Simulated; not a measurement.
# Dielectric response of Mg2Ge (111) films, part 2 of 4

Aim: the electronic and static ε of antifluorite Mg2Ge (111) from films of several thicknesses in a field.

Plane-wave DFT, PBE, built-in PAW (the session's first sound run).

So far. Step 2 (Relaxation, 6 atoms, units 2): The gap is 0.70 eV.

### Step 3. Single point, 6 atoms, units 2, field 0.05 V/Å

A sawtooth potential applies the field, turning back in the middle of the vacuum. With the dipole correction the typed value is the field outside the slab. The induced dipole is small, so the SCF threshold is tight.

input.yaml reads:

```yaml
crystal:
  lattice:
    - [4.5184123285, 2.9e-09, 0.0]
    - [-2.2592061668, 3.9130598598, 0.0]
    - [0.0, 0.0, 23.5339023302]
  atoms:
    - { symbol: Mg, position: [0.6666666667, 0.3333333333, 0.3896537453] }
    - { symbol: Ge, position: [0.3333333333, 0.6666666667, 0.417420418] }
    - { symbol: Mg, position: [0.0, 0.0, 0.4626733998] }
    - { symbol: Mg, position: [0.3333333333, 0.6666666667, 0.5373266193] }
    - { symbol: Ge, position: [0.0, 0.0, 0.5825795684] }
    - { symbol: Mg, position: [0.6666666667, 0.3333333333, 0.6103462492] }
kpoints:
  mp_grid: { grid: [12, 12, 1] }
hamiltonian:
  xc: pbe
scf:
  occupations: { method: fermi_dirac, width: 0.03 }
  convergence: { dr2_threshold: 1.0e-10 }
efield:
  axis: 3
  dipole_correction: true
  ramp_position: 0.97
  ramp_width: 0.06
  amplitude: 0.05
output:
  write_potential: true
  write_density: true
  volumetric_format: npy
```

Run with:

```console
$ dft run input.yaml --threads 4 --pin off --max-ram 12288MiB --backend cpu --events-out ev --progress --plain --runs-dir out
```

Numbers of over 12 decimals in the logs are rounded to 6 here.

What it wrote:

```text
[...]
Crystal: 6 atoms, lattice volume = 416.099 Å³
Basis set: ecut = 420 eV, 8113 PW (Γ)
Bands: 41, of which v1, the nominal top of the filled ones, is band 34 counted from 1 (33 counted from 0)
Symmetry: 6 space group operations
k-points: 19 of 144 (time reversal used)
[...]
SCF iter   1: F=—  HF=-16287.134273 eV  |F-HF|=—  |Δ(HF+E_count)|=         —  Δρ=2.01e-2  dr2=5.34e0  ethr=3.10e-3  p=0.037 e·Å  D=1.62e-2 V/Å  ΔV_dip=-0.38 eV  dr2_dipole=3.04e-5  V_vac-E_F(+/−)=5.80/5.11 eV  ⟨swp⟩=15.1  Hψ=4328  notcnv=0  defer=2
[...]
SCF iter  13: F=-16285.584326 eV  HF=-16285.584326 eV  |F-HF|=1.46e-11  |Δ(HF+E_count)|=  1.69e-10  Δρ=4.13e-8  dr2=3.20e-11  ethr=1.00e-12  p=0.040 e·Å  D=1.73e-2 V/Å  ΔV_dip=-0.41 eV  dr2_dipole=5.84e-12  V_vac-E_F(+/−)=3.32/2.65 eV  ⟨swp⟩=14.9  Hψ=2929  notcnv=0
SCF 1 converged in 13 iterations: F = -16285.584326 eV  dr2 = 3.20e-11
[...]
WARN: The output density's exchange-correlation potential varies sharply where the density is thin. Do not read a vacuum level from v_tot or v_xc, or from such a field of the output density. On a cell that repeats whose density bears no net charge and no dipole along the vacuum's axis use v_es (v_loc + v_h of the components); under efield.dipole_correction with no amplitude use v_es + v_field, which holds any externa [...]
SCF converged after 13 iterations
Free energy (F): -16285.584326 eV
[...]
Internal energy: -16285.584325 eV  (E = F + TS)
E sigma→0 (E₀):  -16285.584325 eV
Entropy (-TS):   -0.000000 eV (-0.000 meV/atom)
Fermi energy:    0.184886 eV
Dipole field:    D = 0.017348 V/Å  (p = 0.039892 e·Å, saw-weighted, corrected)
Work function:   not extracted (applied field tilts the vacuum); planar V_es + V_field profile in the machine report
[...]
--- Band table (eV; the first three rows and the last of 19) ---
  k-point 0: bands = [... 30 lower, -0.4822, -0.4822, -0.1612, -0.1612, 0.5661, 1.3582, 2.1305, 2.2806, ... 3 higher]
  k-point 1: bands = [... 30 lower, -0.9534, -0.7553, -0.6323, -0.2288, 0.9646, 1.7754, 2.1642, 2.3817, ... 3 higher]
  k-point 2: bands = [... 30 lower, -1.7313, -1.1192, -0.9389, -0.4325, 1.2207, 1.7507, 1.9234, 2.5713, ... 3 higher]
  k-point 18: bands = [... 30 lower, -3.6527, -3.3151, -1.2261, -1.2192, 0.7091, 2.1819, 2.5800, 2.5877, ... 3 higher]
```

It took 12 s on 4 threads of Arm Neoverse V1, shared host; peak memory 0.84 GiB; 48 s of CPU time.

Numbers from this step:

| Property | Result |
| --- | --- |
| dipole along the normal | 0.03989 e·Å |

The dipole is 0.0399 e·Å, and the gap on the mesh 0.704 eV.

### Step 4. Single point, 6 atoms, units 2, field -0.05 V/Å

input.yaml, as its differences from that of step 3:

```diff
@@ -24,3 +24,3 @@
   ramp_width: 0.06
-  amplitude: 0.05
+  amplitude: -0.05
 output:
```

What it wrote:

```text
[...]
Crystal: 6 atoms, lattice volume = 416.099 Å³
Basis set: ecut = 420 eV, 8113 PW (Γ)
Bands: 41, of which v1, the nominal top of the filled ones, is band 34 counted from 1 (33 counted from 0)
Symmetry: 6 space group operations
k-points: 19 of 144 (time reversal used)
[...]
k-point 0: bands = [... 30 lower, -0.4822, -0.4822, -0.1612, -0.1612, 0.5661, 1.3582, 2.1305, 2.2806, ... 3 higher]
  k-point 1: bands = [... 30 lower, -0.9534, -0.7553, -0.6323, -0.2288, 0.9646, 1.7754, 2.1642, 2.3817, ... 3 higher]
  k-point 2: bands = [... 30 lower, -1.7313, -1.1192, -0.9389, -0.4325, 1.2207, 1.7507, 1.9234, 2.5713, ... 3 higher]
  k-point 18: bands = [... 30 lower, -3.6527, -3.3151, -1.2261, -1.2192, 0.7091, 2.1819, 2.5800, 2.5877, ... 3 higher]
[key lines of the parts left out:]
SCF converged after 13 iterations
Free energy (F): -16285.584326 eV
Fermi energy:    0.184885 eV
Dipole field:    D = -0.017346 V/Å  (p = -0.039887 e·Å, saw-weighted, corrected)
```

Run time: 12 s. Hardware: 4 threads; peak memory 0.84 GiB.

The dipole is -0.0399 e·Å, and the gap on the mesh 0.704 eV.

### Step 5. Response with the atoms held, 6 atoms, units 2

This step: plane-wave DFT, PBE, built-in PAW; response to a field along the normal, atoms held.

The two fields give this film's response with the atoms held: the electronic part.

Numbers from this step:

```yaml
equivalent_conductor_thickness_p_eps_0ae: 8.165 Å
distance_between_the_outer_atoms: 5.194 Å
thickness: 7.378 Å
```

Local field over the applied field, running mean. From the potentials at -0.05 and 0.05 V/Å; running mean over 3.689 Å, taken twice. The local field over applied field by z:

```tsv
z (Å)	local field over applied field
4.5	0.968
5.0	0.938
5.5	0.890
6.0	0.825
6.5	0.742
7.0	0.645
7.5	0.535
8.0	0.422
8.5	0.316
9.0	0.225
9.5	0.153
10.0	0.0992
10.5	0.0628
11.0	0.0419
11.5	0.0332
12.0	0.0329
12.5	0.0409
13.0	0.0609
13.5	0.0963
14.0	0.149
14.5	0.219
15.0	0.309
15.5	0.415
16.0	0.528
16.5	0.637
17.0	0.736
17.5	0.820
18.0	0.886
18.5	0.935
19.0	0.966
```

Electrons, planar mean, per unit field. The induced electron density by z:

z (Å), induced electron density (e/Å³ per V/Å) and a bar from the least value:
```
      4.5    0.00003 ###############
      5.0    0.00007 ###############
      5.5    0.00016 ################
      6.0    0.00034 #################
      6.5    0.00072 ##################
      7.0    0.00144 ######################
      7.5    0.00251 ##########################
      8.0    0.00329 ##############################
      8.5    0.00252 ##########################
      9.0    0.00028 ################
      9.5   -0.00038 #############
     10.0    0.00006 ###############
     10.5    0.00009 ###############
     11.0   -0.00092 ###########
     11.5   -0.00067 ############
     12.0    0.00059 ##################
     12.5    0.00097 ###################
     13.0   -0.00003 ###############
     13.5   -0.00009 ###############
     14.0    0.00034 #################
     14.5   -0.00016 ##############
     15.0   -0.00241 ####
     15.5   -0.00330 
     16.0   -0.00258 ###
     16.5   -0.00150 ########
     17.0   -0.00076 ############
     17.5   -0.00036 #############
     18.0   -0.00016 ##############
     18.5   -0.00007 ###############
     19.0   -0.00003 ###############
```

By hand: between -0.05 and 0.05 V/Å the dipole changes by 0.07978 e·Å, a slope of 0.7978 e·Å²/V. A perfect conductor of thickness t has p = ε₀AEt, so t = 180.95 × 0.7978 / 17.681 = 8.16 Å (e/ε₀ = 180.95 V·Å, A in Å²).

The induced dipole is that of a conductor 8.16 Å thick.

### Step 6. Relaxing in the field, 6 atoms, field 0.05 V/Å

This step: plane-wave DFT, PBE, built-in PAW.

Now the atoms may follow the field. A weak field makes forces of meV/Å to tens of meV/Å, so the force tolerance is set well below the usual one.

input.yaml, as its differences from that of step 4:

```diff
@@ -24,3 +24,6 @@
   ramp_width: 0.06
-  amplitude: -0.05
+  amplitude: 0.05
+relax:
+  f_tol: 0.0006
+  max_steps: 70
 output:
```

What it wrote:

```text
[...]
Crystal: 6 atoms, lattice volume = 416.099 Å³
Basis set: ecut = 420 eV, 8113 PW (Γ), exchange–correlation on 64×64×320 points (8 copies of the dense FFT grid, shifted against one another)
Bands: 41, of which v1, the nominal top of the filled ones, is band 34 counted from 1 (33 counted from 0)
Symmetry: 6 space group operations
k-points: 19 of 144 (time reversal used)
[...]
SCF iter   1: F=—  HF=-16287.134243 eV  |F-HF|=—  |Δ(HF+E_count)|=         —  Δρ=2.01e-2  dr2=5.34e0  ethr=3.10e-3  p=0.037 e·Å  D=1.62e-2 V/Å  ΔV_dip=-0.38 eV  dr2_dipole=3.05e-5  V_vac-E_F(+/−)=5.80/5.11 eV  ⟨swp⟩=15.1  Hψ=4324  notcnv=0  defer=2
[...]
SCF iter  13: F=-16285.584354 eV  HF=-16285.584354 eV  |F-HF|=1.04e-10  |Δ(HF+E_count)|=  4.29e-10  Δρ=4.11e-8  dr2=3.06e-11  ethr=1.00e-12  p=0.040 e·Å  D=1.73e-2 V/Å  ΔV_dip=-0.41 eV  dr2_dipole=5.91e-12  V_vac-E_F(+/−)=3.32/2.65 eV  ⟨swp⟩=7.8  Hψ=3753  notcnv=0
SCF 1 converged in 13 iterations: F = -16285.584354 eV  dr2 = 3.06e-11
[...]
relax step   1: F+E_penalty+E_count = -16285.58435407 eV  Δ(F+E_penalty+E_count) = +0.000e0 eV  max|allowed force component| = 8.982e-3 eV/Å  Δτ_max = 0.0000 Å  (13 SCF iters, accepted)
[...]
SCF iter   8: F=-16285.584379 eV  HF=-16285.584379 eV  |F-HF|=1.46e-11  |Δ(HF+E_count)|=  1.58e-10  Δρ=6.25e-8  dr2=3.26e-11  ethr=1.00e-12  p=0.041 e·Å  D=1.78e-2 V/Å  ΔV_dip=-0.42 eV  dr2_dipole=1.70e-12  V_vac-E_F(+/−)=3.31/2.66 eV  ⟨swp⟩=6.0  Hψ=4058  notcnv=0
SCF 2 converged in 8 iterations: F = -16285.584379 eV  dr2 = 3.26e-11
relax step   2: F+E_penalty+E_count = -16285.58437927 eV  Δ(F+E_penalty+E_count) = -2.521e-5 eV  max|allowed force component| = 9.578e-4 eV/Å  Δτ_max = 0.0020 Å  (8 SCF iters, accepted)
SCF iter   1: F=—  HF=-16285.584279 eV  |F-HF|=—  |Δ(HF+E_count)|=         —  Δρ=4.69e-6  dr2=4.25e-7  ethr=1.76e-8  p=0.041 e·Å  D=1.78e-2 V/Å  ΔV_dip=-0.42 eV  dr2_dipole=4.59e-8  V_vac-E_F(+/−)=3.31/2.66 eV  ⟨swp⟩=2.5  Hψ=1256  notcnv=0  defer=35
[...]
SCF iter   6: F=-16285.584379 eV  HF=-16285.584379 eV  |F-HF|=3.04e-10  |Δ(HF+E_count)|=   1.16e-9  Δρ=1.04e-7  dr2=8.66e-11  ethr=1.00e-12  p=0.041 e·Å  D=1.78e-2 V/Å  ΔV_dip=-0.42 eV  dr2_dipole=2.83e-12  V_vac-E_F(+/−)=3.31/2.66 eV  ⟨swp⟩=6.0  Hψ=4160  notcnv=0
SCF 3 converged in 6 iterations: F = -16285.584379 eV  dr2 = 8.66e-11
relax step   3: F+E_penalty+E_count = -16285.58437945 eV  Δ(F+E_penalty+E_count) = -1.736e-7 eV  max|allowed force component| = 9.002e-4 eV/Å  Δτ_max = 0.0004 Å  (6 SCF iters, accepted)
SCF iter   1: F=—  HF=-16285.584340 eV  |F-HF|=—  |Δ(HF+E_count)|=         —  Δρ=2.10e-6  dr2=2.21e-7  ethr=8.95e-10  p=0.041 e·Å  D=1.78e-2 V/Å  ΔV_dip=-0.42 eV  dr2_dipole=6.98e-8  V_vac-E_F(+/−)=3.31/2.66 eV  ⟨swp⟩=3.0  Hψ=1544  notcnv=0  defer=35
[...]
SCF iter   6: F=-16285.584380 eV  HF=-16285.584380 eV  |F-HF|=4.18e-11  |Δ(HF+E_count)|=  9.09e-11  Δρ=5.95e-8  dr2=2.32e-11  ethr=1.00e-12  p=0.041 e·Å  D=1.78e-2 V/Å  ΔV_dip=-0.42 eV  dr2_dipole=3.32e-13  V_vac-E_F(+/−)=3.31/2.66 eV  ⟨swp⟩=7.0  Hψ=3337  notcnv=0
SCF 4 converged in 6 iterations: F = -16285.584380 eV  dr2 = 2.32e-11
relax step   4: F+E_penalty+E_count = -16285.58437963 eV  Δ(F+E_penalty+E_count) = -1.779e-7 eV  max|allowed force component| = 1.150e-5 eV/Å  Δτ_max = 0.0001 Å  (6 SCF iters, accepted)
NSCF: frozen V_eff on 19 k-points
the band table was solved once a step of the walk had ended and its energy, with any forces and stress, was formed, with the checks that follow a solve (4473 applications of the Hamiltonian). They found nothing against the state; the energy, forces and stress were not computed again (output.eigenvalues in the input reference)
SCF converged after 6 iterations
Free energy (F): -16285.584380 eV
[...]
Internal energy: -16285.584379 eV  (E = F + TS)
E sigma→0 (E₀):  -16285.584379 eV
Entropy (-TS):   -0.000000 eV (-0.000 meV/atom)
Fermi energy:    0.185040 eV
Dipole field:    D = 0.017790 V/Å  (p = 0.040907 e·Å, saw-weighted, corrected)
Work function:   not extracted (applied field tilts the vacuum); planar V_es + V_field profile in the machine report
[...]
--- Forces (eV/Å), atoms counted from 1 ---
  atom   1  Mg     0.00000000    -0.00000000     0.00000079
  atom   2  Ge    -0.00000000     0.00000000    -0.00001043
  atom   3  Mg    -0.00000000     0.00000000     0.00001020
  atom   4  Mg     0.00000000    -0.00000000     0.00000633
  atom   5  Ge     0.00000000    -0.00000000    -0.00001249
  atom   6  Mg    -0.00000000     0.00000000    -0.00000031
  max |Σ_I F_I| component: 5.91e-6 eV/Å
--- Band table (eV; the first three rows and the last of 19) ---
  k-point 0: bands = [... 30 lower, -0.4820, -0.4820, -0.1611, -0.1611, 0.5662, 1.3583, 2.1347, 2.2757, ... 3 higher]
  k-point 1: bands = [... 30 lower, -0.9533, -0.7552, -0.6321, -0.2287, 0.9648, 1.7756, 2.1656, 2.3800, ... 3 higher]
  k-point 2: bands = [... 30 lower, -1.7312, -1.1191, -0.9387, -0.4324, 1.2210, 1.7510, 1.9234, 2.5708, ... 3 higher]
  k-point 18: bands = [... 30 lower, -3.6533, -3.3150, -1.2237, -1.2212, 0.7093, 2.1819, 2.5828, 2.5851, ... 3 higher]
--- Relaxed structure (4 steps of the walk, 4 accepted, 0 SCFs on fresh bases) ---
  F+E_penalty+E_count = -16285.58437963 eV   max|allowed force component| = 1.150e-5 eV/Å
  atoms:
    - { symbol: Mg, position: [0.666667, 0.333333, 0.389721] }
    - { symbol: Ge, position: [0.333333, 0.666667, 0.417341] }
    - { symbol: Mg, position: [0, 0, 0.462678] }
    - { symbol: Mg, position: [0.333333, 0.666667, 0.537338] }
    - { symbol: Ge, position: [0, 0, 0.582502] }
    - { symbol: Mg, position: [0.666667, 0.333333, 0.610421] }
```

Wall time 27 s (4 threads); peak memory 0.79 GiB.

Hardly anything moved in the relaxation; the energy changed by under 0.2 meV an atom.

Numbers from this step:

```yaml
dipole_along_the_normal: 0.04091 e·Å
```

The relaxation took 4 steps and lowered the energy by 2.6e-5 eV; the largest force on the free atoms ends at 1.2e-5 eV/Å.

The dipole is 0.0409 e·Å, and the gap on the mesh 0.704 eV.

### Step 7. Relaxing in the field, 6 atoms, field -0.05 V/Å

The opposite sign, again from the field-free geometry; the difference of the two cancels what relaxes without a field.

input.yaml, as its differences from that of step 6:

```diff
@@ -24,3 +24,3 @@
   ramp_width: 0.06
-  amplitude: 0.05
+  amplitude: -0.05
 relax:
```

What it wrote:

```text
[...]
Crystal: 6 atoms, lattice volume = 416.099 Å³
Basis set: ecut = 420 eV, 8113 PW (Γ), exchange–correlation on 64×64×320 points (8 copies of the dense FFT grid, shifted against one another)
Bands: 41, of which v1, the nominal top of the filled ones, is band 34 counted from 1 (33 counted from 0)
Symmetry: 6 space group operations
k-points: 19 of 144 (time reversal used)
[...]
F+E_penalty+E_count = -16285.58437962 eV   max|allowed force component| = 7.666e-5 eV/Å
  atoms:
    - { symbol: Mg, position: [0.666667, 0.333333, 0.389580] }
    - { symbol: Ge, position: [0.333333, 0.666667, 0.417498] }
    - { symbol: Mg, position: [0, 0, 0.462662] }
    - { symbol: Mg, position: [0.333333, 0.666667, 0.537322] }
    - { symbol: Ge, position: [0, 0, 0.582659] }
    - { symbol: Mg, position: [0.666667, 0.333333, 0.610279] }
[key lines of the parts left out:]
SCF converged after 6 iterations
Free energy (F): -16285.584380 eV
Fermi energy:    0.185032 eV
Dipole field:    D = -0.017790 V/Å  (p = -0.040907 e·Å, saw-weighted, corrected)
```

The job ended after 31 s (4 threads; peak memory 0.79 GiB; 2 min of CPU time).

Hardly anything moved in the relaxation; the energy changed by under 0.2 meV an atom.

The relaxation took 5 steps and lowered the energy by 2.6e-5 eV; the largest force on the free atoms ends at 7.7e-5 eV/Å.

The dipole is -0.0409 e·Å, and the gap on the mesh 0.704 eV.

### Step 8. Response with the atoms relaxed, 6 atoms, units 2

This step: plane-wave DFT, PBE, built-in PAW; response to a field along the normal, atoms relaxed.

The two relaxed runs give the static response.

This step gave:

- equivalent conductor thickness p/(ε₀AE): 8.373 Å

Local field over the applied field, running mean. From the potentials at -0.05 and 0.05 V/Å; running mean over 3.689 Å, taken twice. Table of local field over applied field by z:

```tsv
z (Å)	local field over applied field
4.27	0.970
4.71	0.961
5.15	0.934
5.44	0.902
5.88	0.832
6.32	0.752
6.77	0.672
7.06	0.615
7.50	0.516
7.94	0.410
8.38	0.307
8.68	0.242
9.12	0.162
9.56	0.121
10.00	0.0927
10.30	0.0742
10.74	0.0498
11.18	0.0319
11.62	0.0248
11.91	0.0248
12.36	0.0319
12.80	0.0498
13.24	0.0741
13.53	0.0925
13.97	0.121
14.41	0.162
14.86	0.242
15.15	0.307
15.59	0.410
16.03	0.516
16.47	0.615
16.77	0.672
17.21	0.752
17.65	0.832
18.09	0.902
18.39	0.934
18.83	0.961
19.27	0.970
```

The induced dipole is that of a conductor 8.37 Å thick.

### Step 9. Relaxing the slab, 9 atoms, units 3

This step: plane-wave DFT, PBE, built-in PAW.

System of this step: Mg2Ge (111), 3 units. The cell holds 9 atoms: 6 Mg and 3 Ge. Cell: a = 4.518 Å, b = 4.518 Å, c = 27.223 Å, α = 90.0°, β = 90.0°, γ = 120.0°. It derives from Mg2Ge (antifluorite Mg2Ge). Vacuum lies along c.

The next thickness, treated alike, so that differences show the interior and the faces cancel.

input.yaml reads:

```yaml
crystal:
  lattice:
    - [4.51841233, 0.0, 0.0]
    - [-2.25920617, 3.91305986, 0.0]
    - [0.0, 0.0, 27.2231705503]
  atoms:
    - { symbol: Mg, position: [0.66666667, 0.33333333, 0.3306007279] }
    - { symbol: Ge, position: [0.33333333, 0.66666667, 0.3644805823] }
    - { symbol: Mg, position: [0.0, 0.0, 0.3983604367] }
    - { symbol: Mg, position: [0.33333333, 0.66666667, 0.4661201456] }
    - { symbol: Ge, position: [0.0, 0.0, 0.5] }
    - { symbol: Mg, position: [0.66666667, 0.33333333, 0.5338798544] }
    - { symbol: Mg, position: [0.0, 0.0, 0.6016395633] }
    - { symbol: Ge, position: [0.66666667, 0.33333333, 0.6355194177] }
    - { symbol: Mg, position: [0.33333333, 0.66666667, 0.6693992721] }
kpoints:
  mp_grid: { grid: [12, 12, 1] }
hamiltonian:
  xc: pbe
scf:
  occupations: { method: fermi_dirac, width: 0.03 }
  convergence: { dr2_threshold: 1.0e-09 }
efield:
  axis: 3
  dipole_correction: true
  ramp_position: 0.97
  ramp_width: 0.06
relax:
  f_tol: 0.003
  max_steps: 100
output:
  eigenvalues: true
  write_potential: true
  write_density: true
  volumetric_format: npy
  elf: true
```

What it wrote:

```text
[...]
Crystal: 9 atoms, lattice volume = 481.328 Å³
Basis set: ecut = 420 eV, 9349 PW (Γ), exchange–correlation on 64×64×384 points (8 copies of the dense FFT grid, shifted against one another)
Bands: 62, of which v1, the nominal top of the filled ones, is band 51 counted from 1 (50 counted from 0)
Symmetry: 6 space group operations
[...]
- { symbol: Ge, position: [0.333333, 0.666667, 0.360635] }
    - { symbol: Mg, position: [0, 0, 0.398534] }
    - { symbol: Mg, position: [0.333333, 0.666667, 0.465090] }
    - { symbol: Ge, position: [0, 0, 0.500000] }
    - { symbol: Mg, position: [0.666667, 0.333333, 0.534910] }
    - { symbol: Mg, position: [0, 0, 0.601466] }
    - { symbol: Ge, position: [0.666667, 0.333333, 0.639365] }
    - { symbol: Mg, position: [0.333333, 0.666667, 0.663917] }
[key lines of the parts left out:]
SCF converged after 8 iterations
Free energy (F): -24429.008229 eV
Fermi energy:    1.110474 eV
Dipole field:    D = 0.000012 V/Å  (p = 0.000032 e·Å, saw-weighted, corrected)
Work function:   Φ+ = 3.0010 eV   Φ− = 3.0013 eV
```

Run time: 84 s. Hardware: 4 threads; peak memory 1.2 GiB.

Relaxation path:

```tsv
step	energy less that of the first step (eV)	largest force component (eV/Å)
1	0.0000	0.5437
2	-0.1054	0.2430
3	-0.1236	0.0557
4	-0.1242	0.0050
5	-0.1242	0.0006
```

The run keeps the 6 symmetry operations that it works with, so distortions that break them were not tested.

The atoms that moved most (Å):

```tsv
atom	dx	dy	dz	length
Mg1	0.000	0.000	0.149	0.149
Mg9	0.000	0.000	-0.149	0.149
Ge8	0.000	0.000	0.105	0.105
Ge2	0.000	0.000	-0.105	0.105
Mg4	0.000	0.000	-0.028	0.028
Mg6	0.000	0.000	0.028	0.028
```

The relaxation took 5 steps and lowered the energy by 0.12 eV; the largest force on the free atoms ends at 6.1e-4 eV/Å.

The gap is 0.53 eV.

(Part 2 of 4 ends here.)

[Logs are printed without paths, hosts, clocks, repeated set-up lines and the standing remarks that a program may print on its own settings, such as how far it seeks lower states.]

[Hosts, paths, dates, database ids (printed as entryN), source tags and the programs' standing remarks are cut or masked in the printed files.]

[Maps of the electrostatic potential energy from the program leave out the sawtooth potential of an applied field or a dipole correction, so their vacuum need not be flat; planar profiles and work functions include it.]
